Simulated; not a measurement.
# 1 ML Cr on Cu(111), fcc site, 2 substrate layers: exchange against strain, a fit and a prediction

How does one exchange coupling of 1 ML Cr on Cu(111), fcc site, 2 substrate layers follow strain? One row of the series is withheld as a test of the fit.

Method: PBE; plane-wave spin-polarised DFT, collinear, PAW, exchange couplings from one run's states; PAW set soft_1.

In doubt: couplings from runs with rigid moments are approximate, which bears on exchange couplings and what follows from them.

**1. Set-up**

The cell holds 6 atoms: 4 Cu and 2 Cr. Its edges and angles: a = 2.556 Å, b = 5.112 Å, c = 18.177 Å, α = 90.0°, β = 90.0°, γ = 120.0°. pseudomorphic film on a typed substrate lattice, hard-sphere layer spacings, unrelaxed, 14 A of vacuum. Vacuum lies along c.

**2. The reference run**

Contents of input.yaml:

```yaml
crystal:
  lattice:
    - [2.556191, 0.0, 0.0]
    - [-2.556192, 4.427452, 0.0]
    - [0.0, 0.0, 18.176575]
  atoms:
    - { symbol: Cu, position: [0.0, 0.0, 0.385111] }
    - { symbol: Cu, position: [0.0, 0.5, 0.385111] }
    - { symbol: Cu, position: [0.666667, 0.1666665, 0.499936] }
    - { symbol: Cu, position: [0.666667, 0.6666665, 0.499936] }
    - { symbol: Cr, position: [0.333333, 0.3333335, 0.614889], spin: 2.3 }
    - { symbol: Cr, position: [0.333333, 0.8333335, 0.614889], spin: -2.3 }
magnetization:
  spin_polarized: true
kpoints:
  mp_grid: { grid: [16, 8, 1] }
  band_path:
    path:
      - [0.0, 0.0, 0.0]
      - [-0.5, 0.5, 0.0]
      - [-0.4999999348, -6.52e-08, 0.0]
      - [6.52e-08, -0.5000000652, 0.0]
      - [0.0, 0.0, 0.0]
    npoints: 11
hamiltonian:
  xc: pbe
  pseudopotentials: { kind: paw, paw: { folder: soft_1 } }
scf:
  occupations: { method: fermi_dirac, width: 0.1 }
  lower_state_search: "off"
output:
  write_bands: true
  eigenstates:
    nscf_kmesh: { grid: [26, 13, 1] }
    top_band: c78
    exchange_couplings: { magnetic: [{ species: Cr }], moments: rigid }
checkpoint:
  read: ground.run
```

Started as:

```sh
dft run input.yaml --threads 4 --pin off --max-ram 8192MiB --backend cpu --events-out ev --progress --plain --runs-dir out
```

Numbers of over 12 decimals in the logs are rounded to 6 here.

The program printed:

```text
[...]
k-point 0 ↑: bands = [... 48 lower, 1.5579, 1.7935, 2.5254, 2.7550, 2.8521, 3.1406, 3.2076, 3.9703, ... 10 higher]
  k-point 1 ↑: bands = [... 48 lower, 1.5045, 1.8419, 2.2767, 2.5884, 2.9034, 3.0580, 3.2128, 3.6968, ... 10 higher]
  k-point 2 ↑: bands = [... 48 lower, 1.3572, 1.5474, 2.1177, 2.5887, 2.7574, 3.0242, 3.2255, 3.3576, ... 10 higher]
  k-point 40 ↓: bands = [... 48 lower, 2.2794, 2.3047, 2.3699, 2.7203, 3.2011, 3.6219, 4.3508, 4.6814, ... 10 higher]
[key lines of the parts left out:]
SCF converged after 3 iterations
Magnetization: -0.0000 μB (52.0000 up, 52.0000 down)
Free energy (F): -33252.393023 eV
Fermi energy:    2.876776 eV
```

The job ended after 3.9 min (4 threads of Arm Neoverse V2, shared host; peak memory 2.6 GiB; 15 min of CPU time).

The state is antiferromagnetic, the couplings are taken by the formula for rigid moments, and E = −Σ J_ij e_i·e_j over ordered pairs of unit vectors. The series follows the Cr–Cr pairs at 2.56 Å that are the strongest in this run. The other runs scale the plane of the sheet and the atoms with it by 1 + ε, without relaxing, and converge the same order anew.

**3. The series**

| strain ε (%) | J (meV) | mean-field temperature (K) | largest moment (μB) | cheapest rotation on the mesh | gap |
| --- | --- | --- | --- | --- | --- |
| -4 | -18.35 | 429 | 1.37 | negative | none |
| -2 | ? | ? | ? | ? | ? |
| 0 | -41.2 | 989 | 2.30 | negative | none |
| +2 | -50.83 | 1229 | 2.70 | negative | none |
| +4 | -53.65 | 1286 | 2.97 | negative | none |

The cheapest rotation is the lowest energy of a small turn of the moments; a negative one marks a state that is not the lowest by its couplings. Wanted: J at strain ε = -2 %.

**4. The fit**

J is a net of several terms, and no law is assured; as a first guess try a power of the distance, |J| ∝ d^(−n), a straight line of ln|J| against ln(1 + ε): ln|J| = a + b ln(1 + ε), with n = −b.

| x = ln(1 + ε) | y = ln\|J\| | x − x̄ | y − ȳ | fit |
| --- | --- | --- | --- | --- |
| -0.04082 | 2.910 | -0.0454 | -0.725 | 3.001 |
| 0 | 3.718 | -0.00455 | 0.0837 | 3.571 |
| 0.01980 | 3.928 | 0.0153 | 0.294 | 3.848 |
| 0.03922 | 3.982 | 0.0347 | 0.348 | 4.119 |

With x̄ = 0.004550 and ȳ = 3.635, least squares gives b = Σ(x − x̄)(y − ȳ)/Σ(x − x̄)² = 13.96 and a = ȳ − b x̄ = 3.571. At x = -0.02020 the line gives y = 3.289, so J = -26.8 meV.

**5. Results**

```json
{"J predicted by the fit": "-26.8 meV", "J of the withheld run": "-28.9 meV", "mean-field temperature of the withheld run": "668 K", "largest moment of the withheld run": "1.84 μB", "its cheapest rotation and gap": "negative, none"}
```

What this shows: The fit predicts -26.8 meV, and the withheld run gave -28.9 meV: a miss of 7.0 %. The line holds the rows used within 15 % of J, so the simple law is only rough over this range. No exponent is read from so poor a fit. In 5 of the 5 runs the program gave no Tyablikov temperature (state not lowest). In every row the state is not the lowest by its own couplings, so another order may lie lower. At -4, -2 and +2 another pair is stronger than the one followed. Where the cheapest rotation is negative the state is not the lowest by its own couplings, or nearly so, and the mean-field temperature can be that of another order; the fit is made on J alone. At constrained moments the reference run gives -49.2 meV for these pairs.

Caveats: Computed site moments are counted inside spheres whose size follows the cell. Couplings at rigid moments can miss size and sign. Atoms were strained with the cell and not relaxed. Temperatures are mean-field values for classical spins, which lie above the model's own transition. The program's own search for lower states was off in the run that this rests on.

[Logs and program files are shortened in this print: banners, set-up blocks, solver, clock and traceback lines can be left out without a mark of their own.]

[Logs are printed without paths, hosts, clocks, repeated set-up lines and the standing remarks that a program may print on its own settings, such as how far it seeks lower states.]

[Hosts, paths, dates, database ids (printed as entryN), source tags and the programs' standing remarks are cut or masked in the printed files.]

[Where a cell is said to come from a database of computed structures, the database is the Materials Project.]
